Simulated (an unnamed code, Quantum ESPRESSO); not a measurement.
# Thickness dependence of 1T-CdI2, part 6 of 7

Wanted: polarisability and band edges of 1T-CdI2, layer by layer.

Quantum ESPRESSO 7.5; plane-wave DFT, PBE, GBRV ultrasoft pseudopotentials; geometry by the unnamed code with PAW datasets.

So far. Step 13 (Potential by pp.x, 2 layers): The slope in the vacuum is 0.100 eV/Å for an applied 0.10 V/Å, as it should be. Step 14 (Band structure, 2 layers: no field): Along this path the valence top lies near Γ and the conduction bottom at M.

**16. Geometry from the unnamed code, 3 layers**

Level of this step: plane-wave DFT, PBE-D3(BJ), unnamed-code PAW (unnamed code).

System of this step: 1T-CdI2, 3 layers, AA stacking. The cell holds 9 atoms: 6 I and 3 Cd. Cell: a = 4.330 Å, b = 4.330 Å, c = 30.869 Å, α = 90.0°, β = 90.0°, γ = 120.0°. It derives from CdI2. Vacuum lies along c.

File input.yaml:

```yaml
crystal:
  lattice:
    - [4.33, 0.0, 0.0]
    - [-2.165, 3.7498899984, 0.0]
    - [0.0, 0.0, 30.8687979749]
  atoms:
    - { symbol: I, position: [0.6666666667, 0.3333333333, 0.2753589565] }
    - { symbol: Cd, position: [0.0, 0.0, 0.3146046159] }
    - { symbol: I, position: [0.3333333333, 0.6666666667, 0.3538502752] }
    - { symbol: I, position: [0.6666666667, 0.3333333333, 0.4607543407] }
    - { symbol: Cd, position: [0.0, 0.0, 0.5] }
    - { symbol: I, position: [0.3333333333, 0.6666666667, 0.5392456593] }
    - { symbol: I, position: [0.6666666667, 0.3333333333, 0.6461497248] }
    - { symbol: Cd, position: [0.0, 0.0, 0.6853953841] }
    - { symbol: I, position: [0.3333333333, 0.6666666667, 0.7246410435] }
kpoints:
  mp_grid: { grid: [6, 6, 1] }
hamiltonian:
  xc: pbe
  dispersion: d3bj
scf:
  occupations: { method: fermi_dirac, width: 0.05 }
  convergence: { dr2_threshold: 1.0e-08 }
efield:
  axis: 3
  dipole_correction: true
  ramp_position: 0.97
  ramp_width: 0.04
relax:
  f_tol: 0.01
  cell: { fix: [c, alpha, beta] }
output:
  write_potential: true
  write_density: true
  volumetric_format: npy
```

Launch:

```sh
> dft run input.yaml --threads 4 --pin off --max-ram 8192MiB --backend cpu --events-out ev --progress --plain --runs-dir out
```

Numbers of over 12 decimals in the logs are rounded to 6 here.

The log of the run:

```text
[...]
Crystal: 9 atoms, lattice volume = 501.217 Å³
Basis set: ecut = 420 eV, 9829 PW (Γ), exchange–correlation on 60×60×432 points (8 copies of the dense FFT grid, shifted against one another)
Bands: 98, of which v1, the nominal top of the filled ones, is band 81 counted from 1 (80 counted from 0)
Symmetry: 6 space group operations
k-points: 7 of 36 (time reversal used)
[...]
SCF iter   1: F=—  HF=-69844.526319 eV  |F-HF|=—  |Δ(HF+E_count)|=         —  Δρ=9.58e-4  dr2=6.17e-3  ethr=1.77e-3  p=0.000 e·Å  D=6.84e-5 V/Å  ΔV_dip=-0.00 eV  dr2_dipole=3.46e-8  V_vac-E_F(+/−)=4.78/4.78 eV  ⟨swp⟩=11.3  Hψ=3482  notcnv=0  defer=27
[...]
SCF iter   8: F=-69844.534958 eV  HF=-69844.534958 eV  |F-HF|=2.27e-9  |Δ(HF+E_count)|=   5.63e-8  Δρ=1.21e-6  dr2=7.25e-9  ethr=6.17e-12  p=0.000 e·Å  D=5.83e-6 V/Å  ΔV_dip=-0.00 eV  dr2_dipole=5.61e-10  V_vac-E_F(+/−)=4.67/4.67 eV  ⟨swp⟩=9.9  Hψ=4342  notcnv=0
SCF 1 converged in 8 iterations: F = -69844.534958 eV  dr2 = 7.25e-9
[...]
relax step   1: F+E_penalty+E_count = -69844.53495758 eV  Δ(F+E_penalty+E_count) = +0.000e0 eV  max|allowed force component| = 3.190e0 eV/Å  Δτ_max = 0.0000 Å  P = +7.469 GPa  Ω = 501.217 Å³  fix = [c, alpha, beta]  reactions: c +7.298 GPa  (8 SCF iters, accepted)
Crystal: 9 atoms, lattice volume = 521.110 Å³
Basis set: ecut = 420 eV, 10213 PW (Γ), exchange–correlation on 60×60×432 points (8 copies of the dense FFT grid, shifted against one another)
[...]
SCF iter   9: F=-69847.561489 eV  HF=-69847.561489 eV  |F-HF|=3.78e-10  |Δ(HF+E_count)|=   1.46e-8  Δρ=3.68e-7  dr2=6.78e-10  ethr=6.17e-12  p=-0.000 e·Å  D=-3.85e-7 V/Å  ΔV_dip=0.00 eV  dr2_dipole=2.25e-12  V_vac-E_F(+/−)=4.91/4.91 eV  ⟨swp⟩=8.9  Hψ=3650  notcnv=0
SCF 2 converged in 9 iterations: F = -69847.561489 eV  dr2 = 6.78e-10
relax step   2: F+E_penalty+E_count = -69847.56148902 eV  Δ(F+E_penalty+E_count) = -3.027e0 eV  max|allowed force component| = 1.358e0 eV/Å  Δτ_max = 0.1950 Å  P = +2.555 GPa  Ω = 521.110 Å³  energy of the carried Pulay correction = -2.376e-3 eV  fix = [c, alpha, beta]  reactions: c +3.835 GPa  (9 SCF iters, accepted)
Crystal: 9 atoms, lattice volume = 519.238 Å³
Basis set: ecut = 420 eV, 10201 PW (Γ), exchange–correlation on 60×60×432 points (8 copies of the dense FFT grid, shifted against one another)
[...]
SCF iter   9: F=-69848.195639 eV  HF=-69848.195639 eV  |F-HF|=2.76e-10  |Δ(HF+E_count)|=   9.82e-9  Δρ=3.55e-7  dr2=6.79e-10  ethr=6.17e-12  p=-0.000 e·Å  D=-1.49e-6 V/Å  ΔV_dip=0.00 eV  dr2_dipole=5.19e-11  V_vac-E_F(+/−)=4.97/4.97 eV  ⟨swp⟩=8.6  Hψ=3673  notcnv=0
SCF 3 converged in 9 iterations: F = -69848.195639 eV  dr2 = 6.79e-10
relax step   3: F+E_penalty+E_count = -69848.19563892 eV  Δ(F+E_penalty+E_count) = -6.341e-1 eV  max|allowed force component| = 5.788e-1 eV/Å  Δτ_max = 0.1996 Å  P = +1.106 GPa  Ω = 519.238 Å³  energy of the carried Pulay correction = -2.157e-3 eV  fix = [c, alpha, beta]  reactions: c +2.413 GPa  (9 SCF iters, accepted)
[... from here on, the SCF cycles and remarks between the steps are left out ...]
relax step   4: F+E_penalty+E_count = -69848.37332830 eV  Δ(F+E_penalty+E_count) = -1.777e-1 eV  max|allowed force component| = 2.461e-1 eV/Å  Δτ_max = 0.1946 Å  P = +0.526 GPa  Ω = 515.715 Å³  energy of the carried Pulay correction = -1.743e-3 eV  fix = [c, alpha, beta]  reactions: c +1.663 GPa  (8 SCF iters, accepted)
relax step   5: F+E_penalty+E_count = -69848.49790369 eV  Δ(F+E_penalty+E_count) = -1.246e-1 eV  max|allowed force component| = 1.091e-1 eV/Å  Δτ_max = 0.1949 Å  P = +0.260 GPa  Ω = 510.013 Å³  energy of the carried Pulay correction = -1.064e-3 eV  fix = [c, alpha, beta]  reactions: c +1.210 GPa  (8 SCF iters, accepted)
relax step   6: F+E_penalty+E_count = -69848.60137106 eV  Δ(F+E_penalty+E_count) = -1.035e-1 eV  max|allowed force component| = 1.068e-1 eV/Å  Δτ_max = 0.1951 Å  P = +0.188 GPa  Ω = 501.066 Å³  energy of the carried Pulay correction = +1.845e-5 eV  fix = [c, alpha, beta]  reactions: c +0.909 GPa  (8 SCF iters, accepted)
relax step   7: F+E_penalty+E_count = -69848.67788919 eV  Δ(F+E_penalty+E_count) = -7.652e-2 eV  max|allowed force component| = 7.565e-2 eV/Å  Δτ_max = 0.1960 Å  P = +0.189 GPa  Ω = 491.945 Å³  energy of the carried Pulay correction = +1.146e-3 eV  fix = [c, alpha, beta]  reactions: c +0.659 GPa  (8 SCF iters, accepted)
relax step   8: F+E_penalty+E_count = -69848.72389960 eV  Δ(F+E_penalty+E_count) = -4.601e-2 eV  max|allowed force component| = 3.781e-2 eV/Å  Δτ_max = 0.1958 Å  P = +0.167 GPa  Ω = 485.164 Å³  energy of the carried Pulay correction = +2.000e-3 eV  fix = [c, alpha, beta]  reactions: c +0.403 GPa  (8 SCF iters, accepted)
relax step   9: F+E_penalty+E_count = -69848.74307003 eV  Δ(F+E_penalty+E_count) = -1.917e-2 eV  max|allowed force component| = 2.467e-2 eV/Å  Δτ_max = 0.1950 Å  P = +0.090 GPa  Ω = 481.015 Å³  energy of the carried Pulay correction = +2.530e-3 eV  fix = [c, alpha, beta]  reactions: c +0.126 GPa  (8 SCF iters, accepted)
relax step  10: F+E_penalty+E_count = -69848.74434763 eV  Δ(F+E_penalty+E_count) = -1.278e-3 eV  max|allowed force component| = 1.772e-2 eV/Å  Δτ_max = 0.0555 Å  P = +0.024 GPa  Ω = 482.028 Å³  energy of the carried Pulay correction = +2.400e-3 eV  fix = [c, alpha, beta]  reactions: c +0.053 GPa  (7 SCF iters, accepted)
relax step  11: F+E_penalty+E_count = -69848.73974025 eV  Δ(F+E_penalty+E_count) = +4.607e-3 eV  max|allowed force component| = 1.011e-1 eV/Å  Δτ_max = 0.0729 Å  P = -0.167 GPa  Ω = 479.681 Å³  energy of the carried Pulay correction = +2.701e-3 eV  fix = [c, alpha, beta]  (8 SCF iters, rejected (line search))
relax step  12: F+E_penalty+E_count = -69848.74463260 eV  Δ(F+E_penalty+E_count) = -2.850e-4 eV  max|allowed force component| = 1.130e-3 eV/Å  Δτ_max = 0.0101 Å  P = -0.000 GPa  Ω = 481.519 Å³  energy of the carried Pulay correction = +2.465e-3 eV  fix = [c, alpha, beta]  reactions: c +0.001 GPa  (7 SCF iters, accepted)
[...]
SCF iter   4: F=-69848.742326 eV  HF=-69848.742326 eV  |F-HF|=3.78e-10  |Δ(HF+E_count)|=   4.75e-8  Δρ=5.97e-7  dr2=1.48e-9  ethr=6.17e-12  p=0.000 e·Å  D=3.07e-7 V/Å  ΔV_dip=-0.00 eV  dr2_dipole=1.51e-10  V_vac-E_F(+/−)=5.05/5.05 eV  ⟨swp⟩=13.3  Hψ=4523  notcnv=0
SCF 13 converged in 4 iterations: F = -69848.742326 eV  dr2 = 1.48e-9
relax step  13: F+E_penalty+E_count = -69848.74232598 eV  Δ(F+E_penalty+E_count) = +2.307e-3 eV  max|allowed force component| = 1.200e-3 eV/Å  Δτ_max = 0.0000 Å  P = -0.002 GPa  Ω = 481.519 Å³  fix = [c, alpha, beta]  reactions: c -0.000 GPa  stress off target by 2.26e-3 GPa on what of the cell is left free  SCF on the basis re-selected at this cell (its energy is not comparable with the rows above)  (4 SCF iters)
[...]
WARN: The output density's exchange-correlation potential varies sharply where the density is thin. Do not read a vacuum level from v_tot or v_xc, or from such a field of the output density. On a cell that repeats whose density bears no net charge and no dipole along the vacuum's axis use v_es (v_loc + v_h of the components); under efield.dipole_correction with no amplitude use v_es + v_field, which holds any externa [...]
SCF converged after 4 iterations
Free energy (F): -69848.742326 eV
[...]
Internal energy: -69848.742326 eV  (E = F + TS)
E sigma→0 (E₀):  -69848.742326 eV
Fermi energy:    3.272654 eV
Dipole field:    D = 0.000011 V/Å  (p = 0.000029 e·Å, saw-weighted, corrected)
Work function:   Φ+ = 5.0519 eV   Φ− = 5.0522 eV
[...]
--- Forces (eV/Å), atoms counted from 1 ---
  atom   1  I      0.00000000    -0.00000000    -0.00120001
  atom   2  Cd    -0.00000000     0.00000000    -0.00042538
  atom   3  I     -0.00000000     0.00000000    -0.00011017
  atom   4  I      0.00000000    -0.00000000    -0.00058766
  atom   5  Cd    -0.00000000     0.00000000     0.00000937
  atom   6  I     -0.00000000     0.00000000     0.00046876
  atom   7  I      0.00000000    -0.00000000     0.00021989
  atom   8  Cd     0.00000000    -0.00000000     0.00044430
  atom   9  I     -0.00000000     0.00000000     0.00118041
  max |Σ_I F_I| component: 4.94e-7 eV/Å
--- Stress (GPa, compression-positive) ---
       -0.002256       0.000000      -0.000000
       -0.000000      -0.002256      -0.000000
       -0.000000      -0.000000      -0.000197
  P = ⅓ Tr σ = -0.0016 GPa (-0.016 kbar)
--- Band table (eV; the first three rows and the last of 7) ---
  k-point 0: bands = [... 77 lower, 2.0266, 2.0266, 2.0642, 2.0642, 4.6531, 5.0395, 5.4881, 6.5694, ... 13 higher]
  k-point 1: bands = [... 77 lower, 1.8764, 1.9050, 2.0025, 2.0664, 5.3020, 5.4127, 5.5530, 7.1858, ... 13 higher]
  k-point 2: bands = [... 77 lower, 1.7439, 1.7733, 1.8733, 1.9696, 4.6995, 4.9214, 5.1143, 7.1309, ... 13 higher]
  k-point 6: bands = [... 77 lower, 1.4158, 1.4158, 1.7046, 1.7046, 4.8000, 5.0893, 5.3820, 7.7116, ... 13 higher]
--- Relaxed structure (12 steps of the walk, 11 accepted, 1 SCFs on fresh bases) ---
[...]
cell:  # Å, volume = 481.5195 Å³
    - [4.244062, -3.1803349939024833e-18, 0]
    - [-2.122031, 3.675466, 0]
    - [0, 0, 30.8687979749]
  atoms:
    - { symbol: I, position: [0.666667, 0.333333, 0.222556] }
    - { symbol: Cd, position: [-2.833979596858777e-17, 0, 0.278799] }
    - { symbol: I, position: [0.333333, 0.666667, 0.334848] }
    - { symbol: I, position: [0.666667, 0.333333, 0.443991] }
    - { symbol: Cd, position: [0, 0, 0.500003] }
    - { symbol: I, position: [0.333333, 0.666667, 0.556016] }
    - { symbol: I, position: [0.666667, 0.333333, 0.665149] }
    - { symbol: Cd, position: [2.833708261320823e-17, 0, 0.721198] }
    - { symbol: I, position: [0.333333, 0.666667, 0.777440] }
```

Elapsed: 69 s, on 4 threads of Intel Xeon 6975P-C (Granite Rapids), shared host; peak memory 1.4 GiB; 4.4 min of CPU time.

The steps of the relaxation:

```tsv
step	energy less that of the first step (eV)	largest force component (eV/Å)	pressure (GPa)	volume (Å³)
1	0.0000	3.1898	7.47	501.22
2	-3.0265	1.3581	2.56	521.11
3	-3.6607	0.5788	1.11	519.24
4	-3.8384	0.2461	0.53	515.72
5	-3.9629	0.1091	0.26	510.01
6	-4.0664	0.1068	0.19	501.07
7	-4.1429	0.0757	0.19	491.94
8	-4.1889	0.0378	0.17	485.16
9	-4.2081	0.0247	0.09	481.01
10	-4.2094	0.0177	0.02	482.03
11	-4.2048	0.1011	-0.17	479.68
12	-4.2097	0.0011	0.00	481.52
13*	-4.2074	0.0012	0.00	481.52
```

Relaxation steps marked * repeat the geometry before them on a plane-wave basis chosen anew for their cell, so energy and pressure can jump there. Relaxation step 11 was tried and not accepted.

Forces are held to the 6 operations that the run works with; a distortion that breaks them can't arise in this run.

```tsv
cell as run	before	after	change
a (Å)	4.330	4.244	-2.0 %
b (Å)	4.330	4.244	-2.0 %
```

The atoms that moved most (Å, along periodic axes as changes of fractional coordinates times the final cell, across vacuum about the mean position):

```tsv
atom	dx	dy	dz	length
I1	0.000	0.000	-1.630	1.630
I9	0.000	0.000	1.630	1.630
Cd2	0.000	0.000	-1.105	1.105
Cd8	0.000	0.000	1.105	1.105
I3	0.000	0.000	-0.587	0.587
I7	0.000	0.000	0.586	0.586
I6	0.000	0.000	0.518	0.518
I4	0.000	0.000	-0.517	0.517
```

Numbers from this step:

* free energy: -69848.7423 eV
* Fermi energy: 3.273 eV
* gap by band count: 2.352 eV
* dipole along the normal: 2.91e-5 e·Å
* vacuum level at the upper face over a Fermi level inside the gap: 5.052 eV
* vacuum level at the lower face over a Fermi level inside the gap: 5.052 eV

**17. Ground state, 3 layers: no field**

Level of this step: plane-wave DFT, PBE, GBRV ultrasoft pseudopotentials (Quantum ESPRESSO 7.5).

File n3.f0.in:

```
&control
  prefix = 'n3.f0'
  outdir = './out'
  pseudo_dir = './pseudo'
  calculation = 'scf'
  tprnfor = .true.
  tefield = .true.
  dipfield = .true.
/
&system
  ibrav = 0
  nat = 9
  ntyp = 2
  ecutwfc = 40
  ecutrho = 200
  occupations = 'smearing'
  smearing = 'fd'
  degauss = 0.004
  edir = 3
  emaxpos = 0.97
  eopreg = 0.04
  eamp = 0.0
  nbnd = 43
/
&electrons
  conv_thr = 1e-09
  mixing_beta = 0.4
  electron_maxstep = 120
  mixing_mode = 'plain'
/
ATOMIC_SPECIES
  I   126.9045  i_pbe_v1.uspp.F.UPF
  Cd  112.4140  cd_pbe_v1.uspp.F.UPF
CELL_PARAMETERS angstrom
  4.24406226704701 -0.00000000000000 -0.00000000000000
  -2.12203113352350 3.67546573850569 -0.00000000000000
  -0.00000000000000 -0.00000000000000 30.86879797490000
ATOMIC_POSITIONS crystal
  I   0.666666666667 0.333333333333 0.222556478942
  Cd  -0.000000000000 -0.000000000000 0.278798709890
  I   0.333333333333 0.666666666667 0.334847593291
  I   0.666666666667 0.333333333333 0.443991133197
  Cd  0.000000000000 -0.000000000000 0.500003402220
  I   0.333333333333 0.666666666667 0.556015723460
  I   0.666666666667 0.333333333333 0.665148922206
  Cd  0.000000000000 -0.000000000000 0.721197861922
  I   0.333333333333 0.666666666667 0.777440174872
K_POINTS automatic
  6 6 1 0 0 0
```

Launch:

```sh
> OMP_NUM_THREADS=1 mpirun -n 4 pw.x -nk 2 -in n3.f0.in > n3.f0.out
```

The log of the run:

```text
[banner, memory and clock lines left out]
Program PWSCF v.7.5 starts
[...]
number of electrons       =        78.00
     number of Kohn-Sham states=           43
     kinetic-energy cutoff     =      40.0000  Ry
     charge density cutoff     =     200.0000  Ry
[...]
number of k points=    20  Fermi-Dirac smearing, width (Ry)=  0.0040
[...]
Dense  grid:   154883 G-vectors     FFT dimensions: (  40,  40, 270)
[...]
negative rho (up, down):  6.977E-02 0.000E+00
[...]
Starting wfcs are   51 randomized atomic wfcs
[...]
negative rho (up, down):  6.914E-02 0.000E+00
[...]
estimated scf accuracy    <       0.08060610 Ry
[...]
negative rho (up, down):  6.940E-02 0.000E+00
[...]
estimated scf accuracy    <       0.01120390 Ry
[...]
negative rho (up, down):  6.981E-02 0.000E+00
[...]
estimated scf accuracy    <       0.00269294 Ry
[...]
negative rho (up, down):  6.985E-02 0.000E+00
[...]
estimated scf accuracy    <       0.00034193 Ry
[...]
negative rho (up, down):  6.986E-02 0.000E+00
[...]
estimated scf accuracy    <       0.00009126 Ry
[...]
negative rho (up, down):  6.990E-02 0.000E+00
[...]
estimated scf accuracy    <       0.00000913 Ry
[...]
negative rho (up, down):  6.991E-02 0.000E+00
[...]
estimated scf accuracy    <       0.00000321 Ry
[...]
negative rho (up, down):  6.992E-02 0.000E+00
[...]
estimated scf accuracy    <       0.00000071 Ry
[...]
negative rho (up, down):  6.993E-02 0.000E+00
[...]
estimated scf accuracy    <       0.00000020 Ry
[...]
negative rho (up, down):  6.993E-02 0.000E+00
[...]
estimated scf accuracy    <       0.00000012 Ry
[...]
negative rho (up, down):  6.993E-02 0.000E+00
[...]
estimated scf accuracy    <          8.8E-09 Ry
[...]
negative rho (up, down):  6.993E-02 0.000E+00
[...]
Total length         56.0002 bohr
[...]
estimated scf accuracy    <          1.1E-09 Ry
[...]
negative rho (up, down):  6.993E-02 0.000E+00
[...]
Computed dipole along edir(3) :
        Dipole                0.0000 Ry au,          0.0000 Debye
        Dipole field          0.0000 Ry au,
        Potential amp.       -0.0000 Ry
        Total length         56.0002 bohr
[...]
the Fermi energy is     1.8455 ev
!    total energy              =    -738.45584311 Ry
     estimated scf accuracy    <          1.5E-10 Ry
     smearing contrib. (-TS)   =      -0.00000000 Ry
     internal energy E=F+TS    =    -738.45584311 Ry
[...]
one-electron contribution =   -1857.28487693 Ry
     hartree contribution      =     968.62040217 Ry
     xc contribution           =    -408.67348380 Ry
     ewald contribution        =     558.88211544 Ry
     electric field correction =       0.00000000 Ry
     convergence has been achieved in  13 iterations
     negative rho (up, down):  6.993E-02 0.000E+00
[...]
Total force =     0.006987     Total SCF correction =     0.000018
[...]
```

Numbers from this step:

```
free energy                          : -10047.2036 eV
Fermi energy                         : 1.845 eV
dipole along the normal              : 0 e·Å
valence top, on the run's zero       : 0.6383 eV
conduction bottom, on the run's zero : 2.974 eV
gap by band count                    : 2.336 eV
```

**18. Electrostatic potential, 3 layers**

File n3.f0.pot.in:

```
&inputpp
  prefix = 'n3.f0'
  outdir = './out'
  filplot = 'n3.f0.pot.dat'
  plot_num = 11
/
```

Launch:

```sh
> OMP_NUM_THREADS=1 mpirun -n 4 pp.x -in n3.f0.pot.in > n3.f0.pot.out
```

Read from the output:

```
slope of the potential below                                          : -6.43e-5 eV/Å
lower vacuum line continued to the bottom atoms, over the valence top : 6.256 eV
vacuum level at the lower face over the valence top of the mesh       : 6.256 eV
```

**19. Self-consistent run, 3 layers: field 0.1 V/Å**

n3.f1.in, as its differences from the input of step 17:

```diff
@@ -1,3 +1,3 @@
 &control
-  prefix = 'n3.f0'
+  prefix = 'n3.f1'
   outdir = './out'
@@ -21,3 +21,3 @@
   eopreg = 0.04
-  eamp = 0.0
+  eamp = 0.00194469
   nbnd = 43
@@ -29,2 +29,3 @@
   mixing_mode = 'plain'
+  startingpot = 'file'
 /
```

Launch:

```sh
> cp -r out/n3.f0.save out/n3.f1.save
> OMP_NUM_THREADS=1 mpirun -n 4 pw.x -nk 2 -in n3.f1.in > n3.f1.out
```

The log of the run:

```text
[banner, memory and clock lines left out]
Program PWSCF v.7.5 starts
[...]
number of electrons       =        78.00
     number of Kohn-Sham states=           43
     kinetic-energy cutoff     =      40.0000  Ry
     charge density cutoff     =     200.0000  Ry
[...]
number of k points=    20  Fermi-Dirac smearing, width (Ry)=  0.0040
[...]
Dense  grid:   154883 G-vectors     FFT dimensions: (  40,  40, 270)
[...]
The initial density is read from file :
[...]
negative rho (up, down):  6.993E-02 0.000E+00
[...]
Starting wfcs are   51 randomized atomic wfcs
[...]
negative rho (up, down):  6.990E-02 0.000E+00
[...]
estimated scf accuracy    <       0.01722064 Ry
[...]
negative rho (up, down):  6.989E-02 0.000E+00
[...]
estimated scf accuracy    <       0.04271604 Ry
[...]
negative rho (up, down):  6.988E-02 0.000E+00
[...]
estimated scf accuracy    <       0.00003815 Ry
[...]
negative rho (up, down):  6.989E-02 0.000E+00
[...]
estimated scf accuracy    <       0.00000941 Ry
[...]
negative rho (up, down):  6.990E-02 0.000E+00
[...]
estimated scf accuracy    <       0.00000187 Ry
[...]
negative rho (up, down):  6.992E-02 0.000E+00
[...]
estimated scf accuracy    <       0.00000012 Ry
[...]
negative rho (up, down):  6.992E-02 0.000E+00
[...]
estimated scf accuracy    <       0.00000005 Ry
[...]
negative rho (up, down):  6.993E-02 0.000E+00
[...]
estimated scf accuracy    <       0.00000001 Ry
[...]
negative rho (up, down):  6.993E-02 0.000E+00
[...]
estimated scf accuracy    <          3.6E-09 Ry
[...]
negative rho (up, down):  6.993E-02 0.000E+00
[...]
Computed dipole along edir(3) :
        Dipole                0.2666 Ry au,          0.6776 Debye
        Dipole field          0.0010 Ry au,
        E field amplitude [Ha a.u.]:  1.9447E-03
        Potential amp.        0.1023 Ry
        Total length         56.0002 bohr
[...]
the Fermi energy is     1.8555 ev
!    total energy              =    -738.45636124 Ry
     estimated scf accuracy    <          4.4E-10 Ry
     smearing contrib. (-TS)   =      -0.00000000 Ry
     internal energy E=F+TS    =    -738.45636124 Ry
[...]
one-electron contribution =   -1857.28342164 Ry
     hartree contribution      =     968.61905859 Ry
     xc contribution           =    -408.67335161 Ry
     ewald contribution        =     558.88211544 Ry
     electric field correction =      -0.00076203 Ry
     convergence has been achieved in  10 iterations
     negative rho (up, down):  6.993E-02 0.000E+00
[...]
Total force =     0.007645     Total SCF correction =     0.000097
[...]
```

Read from the output:

* free energy: -10047.2106 eV
* Fermi energy: 1.855 eV
* dipole along the normal: 0.1411 e·Å
* valence top, on the run's zero: 0.7606 eV
* conduction bottom, on the run's zero: 2.910 eV
* gap by band count: 2.149 eV

**20. Potential by pp.x, 3 layers**

File n3.f1.pot.in:

```
&inputpp
  prefix = 'n3.f1'
  outdir = './out'
  filplot = 'n3.f1.pot.dat'
  plot_num = 11
/
```

Launch:

```sh
> OMP_NUM_THREADS=1 mpirun -n 4 pp.x -in n3.f1.pot.in > n3.f1.pot.out
```

Numbers from this step:

```
slope of the potential below                                          : 0.09992 eV/Å
lower vacuum line continued to the bottom atoms, over the valence top : 6.110 eV
```

[end of part 6 of 7]

[Logs are printed without paths, hosts, clocks, repeated set-up lines and the standing remarks that a program may print on its own settings, such as how far it seeks lower states.]

[Hosts, paths, dates, database ids (printed as entryN), source tags and the programs' standing remarks are cut or masked in the printed files.]

[Maps of the electrostatic potential energy from the unnamed code leave out the sawtooth potential of an applied field or a dipole correction, so their vacuum need not be flat; planar profiles and work functions include it.]
